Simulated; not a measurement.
## SnH (built on the sites of a database entry of ZrH): phonon inputs changed

Which inputs matter for the phonons of SnH (built on the sites of a database entry of ZrH), and which break the run?

Method: DFT LDA, scalar-relativistic, plane waves, norm-conserving pseudopotentials.

The structure was built from a prototype and need not be the compound's stable phase.

## (1) Set-up

It takes space group P4_2/mmc (No. 131, tetragonal). The conventional cell has a = 3.204 Å, b = 3.204 Å, c = 6.153 Å, α = 90.00°, β = 90.00°, γ = 90.00°. Nearest to Sn lie 4 H at 2.22 Å. Nearest to H lie 4 Sn at 2.22 Å. Farther neighbours are not listed.

## (2) Linear response at the zone centre

The cell comes from relaxations at this level that are not shown. The zone centre comes first: it holds the modes that light can see, as far as symmetry allows. No field response is asked, since the mesh shows no gap.

input.yaml reads:

```yaml
crystal:
  lattice:
    - [3.2044336889, 0.0, 0.0]
    - [0.0, 3.2044336889, 0.0]
    - [0.0, 0.0, 6.1531286746]
  atoms:
    - { symbol: Sn, position: [0.0, 0.5, 0.0] }
    - { symbol: Sn, position: [0.5, 0.0, 0.5] }
    - { symbol: H, position: [0.0, 0.0, 0.75] }
    - { symbol: H, position: [0.0, 0.0, 0.25] }
kpoints:
  mp_grid: { grid: [12, 12, 8] }
hamiltonian:
  xc: lda
  pseudopotentials: { kind: nc }
scf:
  occupations: { method: methfessel_paxton, width: 0.2 }
output:
  eigenvalues: true
phonons:
  method: dfpt
```

Run with:

```
dft run input.yaml --threads 8 --pin off --max-ram 14336MiB --backend cpu --events-out ev --progress --plain --runs-dir out
```

The log of the run:

```text
zone centre: on kpoints.mp_grid the ground state, and the responses unless they are solved on pairs of k-points, stand on 245 of the mesh's 1152 k-points, reduced under 4 symmetry operations, with k and −k counted as one. Each operation leaves every solved displacement unchanged or reverses it
Engine: dft, x86_64-unknown-linux-gnu
Pseudopotentials: kind: nc
Pseudopotential: Sn, nc, valence charge 14, recommended cutoff 979.609905 eV (normal), Sn.nc.paw (PseudoDojo's, or run here from an input of PseudoDojo's: the run reads no file of this project's for it)
Pseudopotential: H, nc, valence charge 1, recommended cutoff 1006.821291 eV (normal), H.nc.paw (PseudoDojo's, or run here from an input of PseudoDojo's: the run reads no file of this project's for it)
Functional definition: SPW92
  exchange = slater_x
  correlation = pw_c
Crystal: 4 atoms, lattice volume = 63.183 Å³
Basis set: ecut = 1006.821291 eV, 4587 PW (Γ), exchange–correlation on 72×72×128 points (8 copies of the dense FFT grid, shifted against one another)
Bands: 19, of which v1, the nominal top of the filled ones, is band 15 counted from 1 (14 counted from 0)
Symmetry: 16 space group operations
k-points: 245 of 1152 (irreducible under 4 space group operations, time reversal used)
Non-local potential: Sn, projectors of the file, l = 0: 2, l = 1: 2, l = 2: 2
Non-local potential: H, projectors of the file, l = 0: 2, l = 1: 1
Initial density: superposition of atomic densities (chi_scale 0.1, normalization cell, long waves kept (reshape's long-wave potential 0.00 eV rms))
Initial wavefunctions: pseudopotential atomic-orbital guess
Functional: x = slater, c = lda
SCF iter   1: F=—  HF=-4306.533794 eV  |F-HF|=—  |Δ(HF+E_count)|=         —  Δρ=3.64e-2  dr2=9.69e-1  ethr=3.10e-3  ⟨swp⟩=6.2  Hψ=47202  notcnv=0  defer=24
automatic band count: the SCF goes on with 23 bands, as 19 were too few: they end inside the smearing window of the response
preconditioner: auto → Kerker (q_TF=auto, 2.410 Å⁻¹)  [metal: Δε(μ)=0.007 eV  Ē_g=21.134 eV  σ=0.200 eV  W_gap=0.03  n_scr=16 (ndim 8)  ℏωp=25.6 eV  f_vac=0.000  D(μ)=1.32/eV (n_scr^D=2)]
SCF iter   2: F=—  HF=-4306.289305 eV  |F-HF|=—  |Δ(HF+E_count)|=   2.44e-1  S|Δr|=    0.00e0  Δρ=1.88e-2  dr2=2.87e-1  ethr=3.10e-3  ⟨swp⟩=1.5  Hψ=7844  notcnv=0  defer=36
SCF iter   3: F=—  HF=-4306.190390 eV  |F-HF|=—  |Δ(HF+E_count)|=   9.89e-2  S|Δr|=    0.00e0  Δρ=3.07e-3  dr2=3.04e-3  ethr=9.55e-4  ⟨swp⟩=2.0  Hψ=7302  notcnv=0  defer=36
SCF iter   4: F=—  HF=-4306.191634 eV  |F-HF|=—  |Δ(HF+E_count)|=   1.24e-3  S|Δr|=    0.00e0  Δρ=5.01e-4  dr2=1.24e-4  ethr=1.01e-5  ⟨swp⟩=2.6  Hψ=10298  notcnv=0  defer=243
SCF iter   5: F=—  HF=-4306.191619 eV  |F-HF|=—  |Δ(HF+E_count)|=   1.45e-5  S|Δr|=    0.00e0  Δρ=1.88e-4  dr2=1.01e-5  ethr=4.12e-7  ⟨swp⟩=2.2  Hψ=8275  notcnv=0  defer=243
SCF iter   6: F=—  HF=-4306.191614 eV  |F-HF|=—  |Δ(HF+E_count)|=   4.91e-6  S|Δr|=    0.00e0  Δρ=4.16e-5  dr2=1.62e-6  ethr=3.37e-8  ⟨swp⟩=2.3  Hψ=8484  notcnv=0  defer=243
SCF iter   7: F=—  HF=-4306.191725 eV  |F-HF|=—  |Δ(HF+E_count)|=   1.10e-4  S|Δr|=    0.00e0  Δρ=7.45e-6  dr2=4.47e-8  ethr=5.42e-9  ⟨swp⟩=2.1  Hψ=6425  notcnv=0  defer=421
SCF iter   8: F=—  HF=-4306.191725 eV  |F-HF|=—  |Δ(HF+E_count)|=   1.21e-8  S|Δr|=    0.00e0  Δρ=1.56e-6  dr2=9.09e-10  ethr=1.49e-10  ⟨swp⟩=2.7  Hψ=8835  notcnv=0  defer=421
SCF iter   9: F=—  HF=-4306.191725 eV  |F-HF|=—  |Δ(HF+E_count)|=  1.76e-10  S|Δr|=    0.00e0  Δρ=2.84e-7  dr2=4.90e-11  ethr=3.03e-12  ⟨swp⟩=2.4  Hψ=8132  notcnv=0  defer=421
SCF iter  10: F=-4306.191725 eV  HF=-4306.191725 eV  |F-HF|=0.00e0  |Δ(HF+E_count)|=  9.09e-13  S|Δr|=    0.00e0  Δρ=6.11e-8  dr2=2.55e-12  ethr=1.00e-12  ⟨swp⟩=13.3  Hψ=33166  notcnv=0
SCF 1 converged in 10 iterations: F = -4306.191725 eV  dr2 = 2.55e-12
DFPT response loops at Γ: preconditioner auto → Kerker (q_TF=auto, 2.410 Å⁻¹) (partly filled bands, converged f_vac=0.000); β = 1.00, the filter's whole step (`scf.mixing.beta` (0.50) is not read by the response loops under this deck's `scf.mixing.preconditioner`; to damp them name `kerker` or `kerker_dos`, under which they read `scf.mixing.beta`, and type it under 1.00, their step now; both keys bind the ground state too); Broyden in place of MSR1
SCF converged after 10 iterations
Stability not checked: this state was not tested for a lower state beside it, because cold or Methfessel-Paxton smearing, or corrected tetrahedra, fill the levels in a way that the test cannot read (fill_not_monotonic; see scf.lower_state_search)
Free energy (F): -4306.191725 eV
Harris-Foulkes:  -4306.191725 eV  (|F-HF|=0.00e0)
Internal energy: -4306.192801 eV  (E = F + TS)
E sigma→0 (E₀):  -4306.191994 eV
Entropy (-TS):   0.001076 eV (0.269 meV/atom)
Fermi energy:    9.722162 eV
Step filling:    the computed levels leave a gap of 0.0205 eV = 0.1 smearing widths at the electron count; against every level under it full and every level over it empty, smearing changes F+E_penalty+E_count by +1.235 meV and its σ→0 estimate by +0.966 meV
--- Per-component energies (eV) ---
  E_band       = -193.550149
  E_kinetic    = 2575.412590
  E_local      = -2788.192331  (includes V_loc(G=0)·N_el)
  E_nonlocal   = -1213.694548
  E_hartree    = 969.926578
  E_xc         = -1199.173383
  E_vxc        = -706.929030  (∫ρ·V_xc dr)
  E_ewald      = -2650.471707
  E_smearing   = 0.001076  (= −TS)
  E_closure    = -0.000000  (closes the sum)
  Σ components = -4306.191725   (vs F -4306.191725, Δ=0.00e0)
--- Band table (eV; the first three rows and the last of 245) ---
  k-point 0: bands = [... 11 lower, 1.4735, 2.3186, 11.0793, 13.1863, 13.1863, 13.3545, 14.6511, 15.9182, ... 4 higher]
  k-point 1: bands = [... 11 lower, 0.8662, 3.0438, 10.6181, 13.2518, 13.2518, 13.3641, 14.5675, 15.7218, ... 4 higher]
  k-point 2: bands = [... 11 lower, 0.0854, 4.1759, 9.5150, 13.4396, 13.4461, 13.4461, 14.3544, 15.2586, ... 4 higher]
  k-point 244: bands = [... 11 lower, 4.2930, 5.2505, 5.2505, 8.0426, 8.0426, 10.0460, 10.0460, 12.7078, ... 4 higher]
--- Phonons (Γ-DFPT): 5 representative perturbations + reference, on 245 of 1152 k-points (Σ response iterations 18) ---
  k mesh reduced under 4 symmetry operations, with k and −k counted as one. Each operation leaves every solved displacement unchanged or reverses it
  ASR residual: 1.413e-5 → 0.000e0 eV/Å²; symmetrization residual: 3.339e-6 eV/Å²
  ASR residual per site (eV/Å²): 1.41e-5 1.41e-5 1.11e-5 1.11e-5
  Γ frequencies (cm⁻¹): -21.76 -21.76 0.00 0.00 0.00 109.61 109.61 115.02 232.33 379.58 502.73 502.73
  non-analytic LO–TO correction: not included (Born effective charges unavailable; polar crystals: no LO–TO splitting at Γ)
```

Run time: 53 s. Hardware: 8 threads of AMD EPYC 7R43, shared host; peak memory 2.8 GiB.

Numbers from this step:

```
volume per atom                                         : 15.80 Å³
gap on the k-mesh                                       : 0 eV
sum-rule residual before enforcement                    : 1.41e-5 eV/Å²
point group                                             : 4/mmm
highest optical mode at the zone centre (no LO-TO term) : 502.7 cm⁻¹
lowest optical zone-centre mode                         : -21.76 cm⁻¹
```

Patterns of degenerate modes are one choice out of their space. The modes at Γ (shares of kinetic energy by element, %) (negative means imaginary):

```
mode  frequency (cm⁻¹)  symmetry  Sn %  H %
   1             -21.8        Eu    93    7
   2             -21.8        Eu    93    7
   3               0.0  acoustic    99    1
   4               0.0  acoustic    99    1
   5               0.0  acoustic    99    1
   6             109.6        Eu     8   92
   7             109.6        Eu     8   92
   8             115.0       B2u   100    0
   9             232.3       A2u     1   99
  10             379.6       B1g     0  100
  11             502.7        Eg     0  100
  12             502.7        Eg     0  100
```

Displacements in mode 2 (-21.8 cm⁻¹), the largest set to 1:
```
Sn1 -0.33  0.00  0.00
Sn2  0.35  0.00  0.00
H3  -1.00 -0.01  0.00
H4  -1.00 -0.01  0.00
```

Displacements in mode 10 (379.6 cm⁻¹), the largest set to 1:
```
Sn1  0.00  0.00  0.00
Sn2  0.00  0.00  0.00
H3   0.00  0.00  1.00
H4   0.00  0.00 -1.00
```

Before it was imposed, the acoustic sum rule was missed by 1.4e-5 eV/Å². Small misses are needed for a sound result but don't prove that mesh and cutoff are converged. The lowest optical mode is imaginary, 21.8i cm⁻¹, so the energy falls along it.

## (3) Phonons on a q mesh

Stability and thermal properties need the whole zone. Linear response on a 2×2×2 q mesh gives force constants as far as a supercell of that size would.

input.yaml, as its differences from that of step 2:

```diff
@@ -21 +21,9 @@
   method: dfpt
+  qmesh: [2, 2, 2]
+  temperatures: { t_max: 1000, t_step: 50 }
+  qpath:
+    path:
+      - [[0.0, 0.0, 0.0], [0.0, 0.5, 0.0], [0.5, 0.5, 0.0], [0.0, 0.0, 0.0], [0.0, 0.0, 0.5], [0.0, 0.5, 0.5], [0.5, 0.5, 0.5], [0.0, 0.0, 0.5]]
+      - [[0.0, 0.5, 0.0], [0.0, 0.5, 0.5]]
+      - [[0.5, 0.5, 0.0], [0.5, 0.5, 0.5]]
+    npoints: 10
```

The log of the run:

```text
Warning: phonons: the dynamical matrix that this run interpolates holds no multipole term above the dipole-dipole one, and a site of this crystal is no centre of inversion, so its interpolated transverse optical and acoustic branches and sound speeds can stay off near Gamma, and the density of states and the thermodynamics with them. What a run solves at a wave vector of phonons.qpoints, Gamma apart, where the deck admits one, is free of this, and under fd what a larger phonons.supercell samples
[...]
Crystal: 4 atoms, lattice volume = 63.183 Å³
Basis set: ecut = 1006.821291 eV, 4587 PW (Γ), exchange–correlation on 72×72×128 points (8 copies of the dense FFT grid, shifted against one another)
Bands: 19, of which v1, the nominal top of the filled ones, is band 15 counted from 1 (14 counted from 0)
Symmetry: 16 space group operations
k-points: 140 of 1152
[...]
SCF iter   1: F=—  HF=-4306.533802 eV  |F-HF|=—  |Δ(HF+E_count)|=         —  Δρ=3.64e-2  dr2=9.69e-1  ethr=3.10e-3  ⟨swp⟩=6.2  Hψ=26967  notcnv=0  defer=12
[...]
SCF iter  10: F=-4306.191725 eV  HF=-4306.191725 eV  |F-HF|=1.82e-12  |Δ(HF+E_count)|=  9.09e-13  S|Δr|=    0.00e0  Δρ=6.22e-8  dr2=2.61e-12  ethr=1.00e-12  ⟨swp⟩=13.2  Hψ=18803  notcnv=0
SCF 1 converged in 10 iterations: F = -4306.191725 eV  dr2 = 2.61e-12
[...]
iter 1 solved again at ethr=2.68e-8 eV; its pass at ethr=3.10e-3 eV (dr2=8.04e-6 eV) is discarded
SCF iter   1: F=—  HF=-4306.191613 eV  |F-HF|=—  |Δ(HF+E_count)|=         —  Δρ=3.35e-7  dr2=5.97e-11  ethr=2.68e-8  ⟨swp⟩=5.4  Hψ=23458  notcnv=0
eigensolver tolerance schedule: the retry pair's looser diagonalisation over-reported the residual by 134667.37 of it (diagonalisation noise at an unbounded share of the residual, at the tolerance the schedule requests for it); recorded, not acted on — ethr = c·dr2/N_el stays at c = 1.0e-1
[...]
SCF iter   2: F=—  HF=-4306.191725 eV  |F-HF|=—  |Δ(HF+E_count)|=   1.12e-4  S|Δr|=    0.00e0  Δρ=1.85e-7  dr2=1.24e-11  ethr=1.00e-12  ⟨swp⟩=4.4  Hψ=8392  notcnv=0
SCF iter   3: F=-4306.191725 eV  HF=-4306.191725 eV  |F-HF|=4.55e-12  |Δ(HF+E_count)|=  2.73e-12  S|Δr|=    0.00e0  Δρ=1.17e-7  dr2=5.68e-12  ethr=1.00e-12  ⟨swp⟩=4.5  Hψ=7464  notcnv=0
SCF 2 converged in 3 iterations: F = -4306.191725 eV  dr2 = 5.68e-12
phonons: the bands overlap, so this run is a metal and interpolates without the dipole-dipole term. If the crystal is really an insulator or semiconductor, its LO-TO splitting is missing
NSCF: frozen V_eff on 140 k-points
[...]
DFPT response loops at q = (0, 0, 0) (fractional): preconditioner auto → Kerker (q_TF=auto, 2.410 Å⁻¹) (partly filled bands, converged f_vac=0.000); β = 1.00, the filter's whole step (`scf.mixing.beta` (0.50) is not read by the response loops under this deck's `scf.mixing.preconditioner`; to damp them name `kerker` or `kerker_dos`, under which they read `scf.mixing.beta`, and type it under 1.00, their step now; both keys bind the ground state too); Broyden in place of MSR1
[...]
SCF converged after 10 iterations
[...]
Free energy (F): -4306.191725 eV
[...]
Internal energy: -4306.192801 eV  (E = F + TS)
E sigma→0 (E₀):  -4306.191994 eV
Entropy (-TS):   0.001076 eV (0.269 meV/atom)
Fermi energy:    9.722162 eV
[...]
--- Band table (eV; the first three rows and the last of 140) ---
  k-point 0: bands = [... 11 lower, 1.4735, 2.3186, 11.0793, 13.1863, 13.1863, 13.3545, 14.6511, 15.9182, ... 4 higher]
  k-point 1: bands = [... 11 lower, 0.8662, 3.0438, 10.6181, 13.2518, 13.2518, 13.3641, 14.5675, 15.7218, ... 4 higher]
  k-point 2: bands = [... 11 lower, 0.0854, 4.1759, 9.5150, 13.4396, 13.4461, 13.4461, 14.3544, 15.2586, ... 4 higher]
  k-point 139: bands = [... 11 lower, 4.2930, 5.2505, 5.2505, 8.0426, 8.0426, 10.0460, 10.0460, 12.7078, ... 4 higher]
--- Phonons (Γ-DFPT): 5 representative perturbations + reference (Σ response iterations 14) ---
  ASR residual: 7.397e-6 → 0.000e0 eV/Å²; symmetrization residual: 7.425e-7 eV/Å²
  ASR residual per site (eV/Å²): 7.40e-6 7.40e-6 4.66e-6 4.66e-6
[...]
--- Phonons (arbitrary-q DFPT): 6 irreducible q on the 2×2×2 mesh ---
  q = [0.0000, 0.0000, 0.0000] (star 1, of the zone-centre solve; hermiticity 4.97e-7, symmetrization 1.90e-14): -21.76 -21.76 -0.00 -0.00 0.00 109.61 109.61 115.02 232.33 379.58 502.73 502.73
  q = [0.0000, 0.0000, -0.5000] (star 1, 5 solved perturbations in 1120 linear systems a pass and spin channel, the states on 245 of 1152 k-point pairs; hermiticity 1.97e-7, symmetrization 2.55e-9, the responses' own estimated error 8.4e-6 eV/Å²): -72.44 -72.44 10.48 10.48 55.34 55.34 77.94 77.94 434.32 434.32 510.40 510.40
  q = [0.0000, -0.5000, 0.0000] (star 2, 9 solved perturbations on 245 of 1152 k-point pairs; hermiticity 5.80e-8, symmetrization 3.18e-14, the responses' own estimated error 9.5e-6 eV/Å²): -539.83 -30.81 29.95 41.38 76.41 80.60 92.51 190.37 305.90 473.81 593.90 599.23
[...]
sum rule: each row above includes the acoustic sum rule's correction from the zone centre's row sums; it moved no ω² by more than (1.12 cm⁻¹)²
  mesh force constants: q→R imaginary residual 8.68e-18; ASR residual 7.397e-6 → 0.000e0 eV/Å²; symmetrization residual 2.220e-15 eV/Å²
  interpolated dispersion: 93 rows × 12 modes
  density of states and harmonic sums: on the 20×20×10 q-mesh, interpolated from the force constants of a 2×2×2 supercell (no non-analytic term)
  largest difference from the sums on the solved wave vectors: F 2.01e-1 eV, S 2.77e-4 and C_V 8.60e-5 eV/K
  zero-point energy: 0.140127 eV/cell   skipped modes (ω ≤ 0): 747, of them read as no rigid motion or as one in doubt: 744 (1.846e0 modes/cell left out, lowest -1086.81 cm⁻¹)   left out of the sums: 1.54e-1 of the cell's modes: C_V's classical limit lies that fraction below 3 k_B per atom; for a crystal, a wire or a layer, F and S can be off by more, and a phonons.interpolated_qmesh denser along its periods is the remedy for the sampling
```

The job ended after 4.6 min (8 threads; peak memory 2.6 GiB).

This step gave:

```
sum-rule residual before enforcement                    : 7.40e-6 eV/Å²
lowest frequency on the path                            : -1087 cm⁻¹
highest frequency on the path or at a solved wavevector : 766.4 cm⁻¹
lowest mode on the q mesh (acoustic modes at Γ apart)   : -1087 cm⁻¹
```

Frequencies (cm⁻¹) solved at each irreducible wavevector; negative means imaginary. Frequencies by wavevector, by row:

```
q in reciprocal lattice units  star  mode 1  mode 2  mode 3  mode 4  mode 10  mode 11  mode 12
                        0 0 0     1   -21.8   -21.8       0       0    379.6    502.7    502.7
                     0 0 -0.5     1   -72.4   -72.4    10.5    10.5    434.3    510.4    510.4
                     0 -0.5 0     2  -539.8   -30.8    29.9    41.4    473.8    593.9    599.2
                  0 -0.5 -0.5     2  -198.7  -159.3   -30.5    46.1    398.6    595.4      660
                  -0.5 -0.5 0     1   -1087  -200.6  -200.6    50.1      475      475    753.8
               -0.5 -0.5 -0.5     1  -351.1  -351.1    46.5    46.5    442.2    482.3    482.3
```

Symmetry leaves 6 wavevectors to solve. The lowest mode among them, the acoustic zeros apart, lies at q = (-0.5, -0.5, 0) and is imaginary, 1086.8i cm⁻¹, so the energy falls along it.

## (4) Test: finite displacements in a 5×5×3 supercell

The change under test: finite displacements in a 5×5×3 supercell. Against the base run the input also has a cap on SCF iterations.

input.yaml, as its differences from that of step 3:

```diff
@@ -17,2 +17,3 @@
   occupations: { method: methfessel_paxton, width: 0.2 }
+  max_iter: 90
 output:
@@ -20,4 +21,4 @@
 phonons:
-  method: dfpt
-  qmesh: [2, 2, 2]
+  method: fd
+  supercell: [5, 5, 3]
   temperatures: { t_max: 1000, t_step: 50 }
```

The log of the run:

```text
Error: 3 input errors — fix all and re-run
  1. invalid value for `phonons.supercell`: axis 0: the count 5 must divide kpoints.mp_grid.grid dimension 12 — the displaced supercells solve the k-mesh folded onto them, whose points must be the deck's own; the next dimension that the batch's repeats divide is 15
  2. invalid value for `phonons.supercell`: axis 1: the count 5 must divide kpoints.mp_grid.grid dimension 12 — the displaced supercells solve the k-mesh folded onto them, whose points must be the deck's own; the next dimension that the batch's repeats divide is 15
  3. invalid value for `phonons.supercell`: axis 2: the count 3 must divide kpoints.mp_grid.grid dimension 8 — the displaced supercells solve the k-mesh folded onto them, whose points must be the deck's own; the next dimension that the batch's repeats divide is 9
```

The job ended after 0.04 s (8 threads; peak memory 0.042 GiB).

The input was rejected at the start.

The program's message: “Error: 3 input errors — fix all and re-run
  1. invalid value for `phonons.supercell`: axis 0: the count 5 must divide kpoints.mp_grid.grid dimension 12 — the displaced supercells solve the k-mesh fol …”

The fault put into the input: a supercell that doesn't divide the k mesh.

(Continued in part 2 of 2.)

[Logs are printed without paths, hosts, clocks, repeated set-up lines and the standing remarks that a program may print on its own settings, such as how far it seeks lower states.]

[Hosts, paths, dates, database ids (printed as entryN), source tags and the programs' standing remarks are cut or masked in the printed files.]
